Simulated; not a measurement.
# Ta/BP/Ta: the effect of an inserted layer, part 2 of 7

What does a monolayer at the interface do to tunnelling in Ta/BP/Ta? Both electrodes are Ta bcc(001); the barrier is BP zinc blende(001) (B and B faces). In the first transport cell, after relaxation, the nearest pair of electrode and barrier is Ta–B at 2.46 Å, at a slant, at the lower face and Ta–B at 2.46 Å, at a slant, at the upper one. Added layers are forced onto the same net, whatever their own spacing. All share a net of side 3.31 Å, which strains the lower electrode by +0.0 % and the barrier by +2.9 %, against typed lattice constants near PBE's. The first steps treat the bulk electrodes alone.

PBE DFT, plane waves, PAW files (the session's first sound run).

So far: The starting structure; Layer spacing of the electrode.

## (3) Relaxation, 17 atoms

System of this step: Ta/BP/Ta. The cell holds 17 atoms: 8 Ta, 5 B and 4 P. Its edges and angles: a = 3.310 Å, b = 3.310 Å, c = 37.065 Å, α = 90.0°, β = 90.0°, γ = 90.0°. Vacuum lies along c.

Tunnelling depends exponentially on distance, so the interfaces are relaxed first. A short slab in vacuum serves: only the barrier and the layers next to it are taken over, and later cells can add or drop layers in the barrier's middle. The dipole correction removes the field that unlike faces would set up across the vacuum.

File input.yaml:

```yaml
crystal:
  lattice:
    - [3.31, 0.0, 0.0]
    - [0.0, 3.31, 0.0]
    - [0.0, 0.0, 37.0646867363]
  atoms:
    - { symbol: Ta, position: [0.5, 0.5, 0.2158388672] }
    - { symbol: Ta, position: [0.0, 0.0, 0.2604905329] }
    - { symbol: Ta, position: [0.5, 0.5, 0.3051421986] }
    - { symbol: Ta, position: [0.0, 0.0, 0.3497938642] }
    - { symbol: B, position: [0.5, 0.5, 0.3797165829] }
    - { symbol: P, position: [0.0, 0.5, 0.4097874371] }
    - { symbol: B, position: [0.0, 0.0, 0.4398582914] }
    - { symbol: P, position: [0.5, 0.0, 0.4699291457] }
    - { symbol: B, position: [0.5, 0.5, 0.5] }
    - { symbol: P, position: [0.0, 0.5, 0.5300708543] }
    - { symbol: B, position: [0.0, 0.0, 0.5601417086] }
    - { symbol: P, position: [0.5, 0.0, 0.5902125629] }
    - { symbol: B, position: [0.5, 0.5, 0.6202834171] }
    - { symbol: Ta, position: [0.0, 0.0, 0.6502061358] }
    - { symbol: Ta, position: [0.5, 0.5, 0.6948578014] }
    - { symbol: Ta, position: [0.0, 0.0, 0.7395094671] }
    - { symbol: Ta, position: [0.5, 0.5, 0.7841611328] }
kpoints:
  mp_grid: { grid: [8, 8, 1] }
scf:
  occupations: { method: fermi_dirac, width: 0.1 }
  max_iter: 150
hamiltonian:
  xc: pbe
efield:
  axis: 3
  dipole_correction: true
relax:
  f_tol: 0.04
  max_steps: 60
output:
  forces: true
```

On the command line:

```console
> dft run input.yaml --threads 4 --pin off --max-ram 12288MiB --backend cpu --events-out ev --progress --plain --runs-dir out
```

Numbers of over 12 decimals in the logs are rounded to 6 here.

The log of the run:

```text
[...]
Crystal: 17 atoms, lattice volume = 406.084 Å³
Basis set: ecut = 420 eV, 7995 PW (Γ), exchange–correlation on 48×48×500 points (8 copies of the dense FFT grid, shifted against one another)
Bands: 87, of which v1, the nominal top of the filled ones, is band 70 counted from 1 (69 counted from 0)
Symmetry: 4 space group operations
k-points: 25 of 64
[...]
SCF iter   1: F=—  HF=-83259.326643 eV  |F-HF|=—  |Δ(HF+E_count)|=         —  Δρ=7.99e-3  dr2=8.51e0  ethr=1.77e-3  p=0.000 e·Å  D=1.26e-13 V/Å  ΔV_dip=-0.00 eV  dr2_dipole=1.50e-4  V_vac-E_F(+/−)=3.79/3.79 eV  ⟨swp⟩=9.6  Hψ=11360  notcnv=0
efield: sawtooth ramp at fractional position 0.9500 (placed from the atoms, in the widest stretch of the axis that holds none; the zero of the levels goes with the place), width 0.1000; the density the first Hamiltonian is built on has a dipole p = 0.000 e·Å; the dipole correction subtracts the counter field D = 1.26e-13 V/Å, which shifts the + side's vacuum level by -0.00 eV against the − side's; the planar-averaged density in the ramp window peaks in size at 7.5e-5 e/Å³
[...]
SCF iter   2: F=—  HF=-83259.135279 eV  |F-HF|=—  |Δ(HF+E_count)|=   1.91e-1  Δρ=5.19e-3  dr2=1.62e0  ethr=1.77e-3  p=0.000 e·Å  D=6.08e-5 V/Å  ΔV_dip=-0.00 eV  dr2_dipole=2.96e-4  V_vac-E_F(+/−)=3.85/3.85 eV  ⟨swp⟩=4.4  Hψ=3691  notcnv=0  defer=12
[...]
SCF iter   7: F=-83259.060938 eV  HF=-83259.060940 eV  |F-HF|=2.65e-6  |Δ(HF+E_count)|=   3.53e-7  Δρ=1.60e-5  dr2=3.96e-6  ethr=2.88e-8  p=0.000 e·Å  D=7.81e-7 V/Å  ΔV_dip=-0.00 eV  dr2_dipole=3.56e-10  V_vac-E_F(+/−)=3.98/3.98 eV  ⟨swp⟩=5.1  Hψ=7255  notcnv=0
WARN: efield: at this solve's end the planar-averaged density reaches 1.73e-5 e/Å³ inside the ramp window [0.9230, 0.0770] (bound 1e-5 e/Å³); the window's nearer edge stands 5.15 Å from this solve's nearest atom along the axis. Its work functions, free energy, forces, stress, dipole, levels and responses can be off, and this figure does not tell by how much. A short vacuum, a low `basis.ecutwfc` or `basis.ecutrho_ratio` and negative occupations (`scf.occupations.method`) can put density there. See the manual's quickstart, § The vacuum guard
SCF 1 converged in 7 iterations: F = -83259.060938 eV  dr2 = 3.96e-6
[...]
relax step   1: F+E_penalty+E_count = -83259.06093765 eV  Δ(F+E_penalty+E_count) = +0.000e0 eV  max|allowed force component| = 1.671e0 eV/Å  Δτ_max = 0.0000 Å  (7 SCF iters, dr2 threshold 4.00e-5 eV, accepted)
[...]
SCF iter   1: F=—  HF=-83260.098185 eV  |F-HF|=—  |Δ(HF+E_count)|=         —  Δρ=1.59e-2  dr2=4.48e0  ethr=3.10e-3  p=0.000 e·Å  D=7.81e-7 V/Å  ΔV_dip=-0.00 eV  dr2_dipole=1.06e-9  V_vac-E_F(+/−)=3.99/3.99 eV  ⟨swp⟩=6.5  Hψ=6377  notcnv=0  defer=6
efield: sawtooth ramp at fractional position 0.9500 (handed on by an earlier solve), width 0.1000; the density the first Hamiltonian is built on has a dipole p = 0.000 e·Å; the dipole correction subtracts the counter field D = 7.81e-7 V/Å, which shifts the + side's vacuum level by -0.00 eV against the − side's; the planar-averaged density in the ramp window peaks in size at 1.6e-5 e/Å³
[...]
SCF iter   2: F=—  HF=-83259.893237 eV  |F-HF|=—  |Δ(HF+E_count)|=   2.05e-1  Δρ=1.10e-2  dr2=2.24e0  ethr=3.10e-3  p=-0.000 e·Å  D=-2.57e-6 V/Å  ΔV_dip=0.00 eV  dr2_dipole=4.52e-7  V_vac-E_F(+/−)=3.74/3.74 eV  ⟨swp⟩=3.3  Hψ=3898  notcnv=0  defer=10
[...]
SCF iter   6: F=-83259.659406 eV  HF=-83259.659400 eV  |F-HF|=6.41e-6  |Δ(HF+E_count)|=   8.64e-7  Δρ=4.04e-5  dr2=8.27e-6  ethr=7.19e-8  p=-0.000 e·Å  D=-1.37e-7 V/Å  ΔV_dip=0.00 eV  dr2_dipole=9.97e-11  V_vac-E_F(+/−)=3.78/3.78 eV  ⟨swp⟩=4.0  Hψ=8992  notcnv=0
[...]
SCF 2 converged in 6 iterations: F = -83259.659406 eV  dr2 = 8.27e-6
[...]
relax step   2: F+E_penalty+E_count = -83259.65940593 eV  Δ(F+E_penalty+E_count) = -5.985e-1 eV  max|allowed force component| = 1.049e0 eV/Å  Δτ_max = 0.1947 Å  (6 SCF iters, dr2 threshold 1.00e-4 eV, accepted)
SCF iter   1: F=—  HF=-83260.310125 eV  |F-HF|=—  |Δ(HF+E_count)|=         —  Δρ=1.59e-2  dr2=1.44e1  ethr=3.10e-3  p=-0.000 e·Å  D=-1.37e-7 V/Å  ΔV_dip=0.00 eV  dr2_dipole=1.49e-8  V_vac-E_F(+/−)=3.76/3.76 eV  ⟨swp⟩=6.3  Hψ=5957  notcnv=0  defer=2
[...]
SCF iter   7: F=-83259.824270 eV  HF=-83259.824273 eV  |F-HF|=2.29e-6  |Δ(HF+E_count)|=   3.40e-6  Δρ=2.56e-5  dr2=8.07e-6  ethr=4.94e-8  p=0.000 e·Å  D=1.27e-7 V/Å  ΔV_dip=-0.00 eV  dr2_dipole=3.38e-12  V_vac-E_F(+/−)=3.82/3.82 eV  ⟨swp⟩=4.0  Hψ=8927  notcnv=0
SCF 3 converged in 7 iterations: F = -83259.824270 eV  dr2 = 8.07e-6
[...]
relax step   3: F+E_penalty+E_count = -83259.82427047 eV  Δ(F+E_penalty+E_count) = -1.649e-1 eV  max|allowed force component| = 5.716e-1 eV/Å  Δτ_max = 0.1945 Å  (7 SCF iters, dr2 threshold 6.87e-5 eV, accepted)
[...]
relax step   4: F+E_penalty+E_count = -83259.89088064 eV  Δ(F+E_penalty+E_count) = -6.661e-2 eV  max|allowed force component| = 1.334e-1 eV/Å  Δτ_max = 0.0938 Å  (5 SCF iters, dr2 threshold 9.71e-5 eV, accepted)
[...]
relax step   5: F+E_penalty+E_count = -83259.89453555 eV  Δ(F+E_penalty+E_count) = -3.655e-3 eV  max|allowed force component| = 5.940e-2 eV/Å  Δτ_max = 0.0419 Å  (8 SCF iters, accepted)
SCF iter   1: F=—  HF=-83259.896090 eV  |F-HF|=—  |Δ(HF+E_count)|=         —  Δρ=6.33e-4  dr2=1.03e-2  ethr=8.89e-5  p=-0.000 e·Å  D=-2.17e-8 V/Å  ΔV_dip=0.00 eV  dr2_dipole=1.63e-10  V_vac-E_F(+/−)=3.81/3.81 eV  ⟨swp⟩=2.0  Hψ=3085  notcnv=0  defer=10
[...]
SCF iter   6: F=-83259.895395 eV  HF=-83259.895395 eV  |F-HF|=1.21e-8  |Δ(HF+E_count)|=   1.93e-7  Δρ=1.66e-6  dr2=2.44e-8  ethr=7.19e-11  p=0.000 e·Å  D=2.08e-8 V/Å  ΔV_dip=-0.00 eV  dr2_dipole=8.24e-13  V_vac-E_F(+/−)=3.82/3.82 eV  ⟨swp⟩=5.3  Hψ=8207  notcnv=0
SCF 6 converged in 6 iterations: F = -83259.895395 eV  dr2 = 2.44e-8
relax step   6: F+E_penalty+E_count = -83259.89539468 eV  Δ(F+E_penalty+E_count) = -8.591e-4 eV  max|allowed force component| = 1.828e-2 eV/Å  Δτ_max = 0.0089 Å  (6 SCF iters, accepted)
SCF converged after 6 iterations
Free energy (F): -83259.895395 eV
[...]
Internal energy: -83259.662675 eV  (E = F + TS)
E sigma→0 (E₀):  -83259.779035 eV
Entropy (-TS):   -0.232719 eV (-13.689 meV/atom)
Fermi energy:    7.932386 eV
Dipole field:    D = 0.000001 V/Å  (p = 0.000002 e·Å, saw-weighted, corrected)
Work function:   Φ+ = 3.8166 eV   Φ− = 3.8167 eV
Levels:          The Fermi level and band energies are counted from a zero that moves with the ramp; work functions are not
[...]
--- Forces (eV/Å), atoms counted from 1 ---
  atom   1  Ta     0.00000000     0.00000000     0.00453175
  atom   2  Ta     0.00000000     0.00000000     0.00171259
  atom   3  Ta     0.00000000     0.00000000    -0.00842271
  atom   4  Ta     0.00000000     0.00000000     0.00535651
  atom   5  B      0.00000000     0.00000000    -0.00440859
  atom   6  P      0.00000000     0.00000000    -0.00050139
  atom   7  B      0.00000000     0.00000000    -0.00663835
  atom   8  P      0.00000000     0.00000000     0.01827633
  atom   9  B      0.00000000     0.00000000     0.00000002
  atom  10  P      0.00000000     0.00000000    -0.01827748
  atom  11  B      0.00000000     0.00000000     0.00663816
  atom  12  P      0.00000000     0.00000000     0.00050140
  atom  13  B      0.00000000     0.00000000     0.00440763
  atom  14  Ta     0.00000000     0.00000000    -0.00536032
  atom  15  Ta     0.00000000     0.00000000     0.00841449
  atom  16  Ta     0.00000000     0.00000000    -0.00170337
  atom  17  Ta     0.00000000     0.00000000    -0.00452661
  max |Σ_I F_I| component: 6.40e-8 eV/Å
--- Relaxed structure (6 steps of the walk, 6 accepted, 0 SCFs on fresh bases) ---
  F+E_penalty+E_count = -83259.89539468 eV   max|allowed force component| = 1.828e-2 eV/Å
  atoms:
    - { symbol: Ta, position: [0.5, 0.5, 0.226408] }
    - { symbol: Ta, position: [0.0, 0.0, 0.266530] }
    - { symbol: Ta, position: [0.5, 0.5, 0.310555] }
    - { symbol: Ta, position: [0.0, 0.0, 0.356918] }
    - { symbol: B, position: [0.5, 0.5, 0.377432] }
    - { symbol: P, position: [0.0, 0.5, 0.410831] }
    - { symbol: B, position: [0.0, 0.0, 0.440310] }
    - { symbol: P, position: [0.5, 0.0, 0.469951] }
    - { symbol: B, position: [0.5, 0.5, 0.500000] }
    - { symbol: P, position: [0.0, 0.5, 0.530049] }
    - { symbol: B, position: [0.0, 0.0, 0.559690] }
    - { symbol: P, position: [0.5, 0.0, 0.589169] }
    - { symbol: B, position: [0.5, 0.5, 0.622568] }
    - { symbol: Ta, position: [0.0, 0.0, 0.643082] }
    - { symbol: Ta, position: [0.5, 0.5, 0.689445] }
    - { symbol: Ta, position: [0.0, 0.0, 0.733470] }
    - { symbol: Ta, position: [0.5, 0.5, 0.773592] }
```

It took 87 s on 4 threads of AMD EPYC 7R32 (Zen 2), shared host; peak memory 1.5 GiB.

Step by step:

```
step  energy less that of the first step (eV)  largest force component (eV/Å)
   1                                   0.0000                          1.6710
   2                                  -0.5985                          1.0486
   3                                  -0.7633                          0.5716
   4                                  -0.8299                          0.1334
   5                                  -0.8336                          0.0594
   6                                  -0.8345                          0.0183
```

The run keeps the 4 symmetry operations that it works with, so distortions that break them were not tested.

The atoms that moved most (Å):

```
atom     dx     dy      dz  length
Ta17  0.000  0.000  -0.392   0.392
 Ta1  0.000  0.000   0.392   0.392
 Ta4  0.000  0.000   0.264   0.264
Ta14  0.000  0.000  -0.264   0.264
Ta16  0.000  0.000  -0.224   0.224
 Ta2  0.000  0.000   0.224   0.224
 Ta3  0.000  0.000   0.201   0.201
Ta15  0.000  0.000  -0.201   0.201
```

This step gave:

* free energy: -83259.8954 eV
* Fermi energy: 7.932 eV

The largest force component on a free atom ends at 0.018 eV/Å. At one or more of this run's solves the program warned of density in the dipole ramp over its bound, where dipole, forces and levels can be off.

(Continued in part 3 of 7.)

[Logs are printed without paths, hosts, clocks, repeated set-up lines and the standing remarks that a program may print on its own settings, such as how far it seeks lower states.]

[Hosts, paths, dates, database ids (printed as entryN), source tags and the programs' standing remarks are cut or masked in the printed files.]
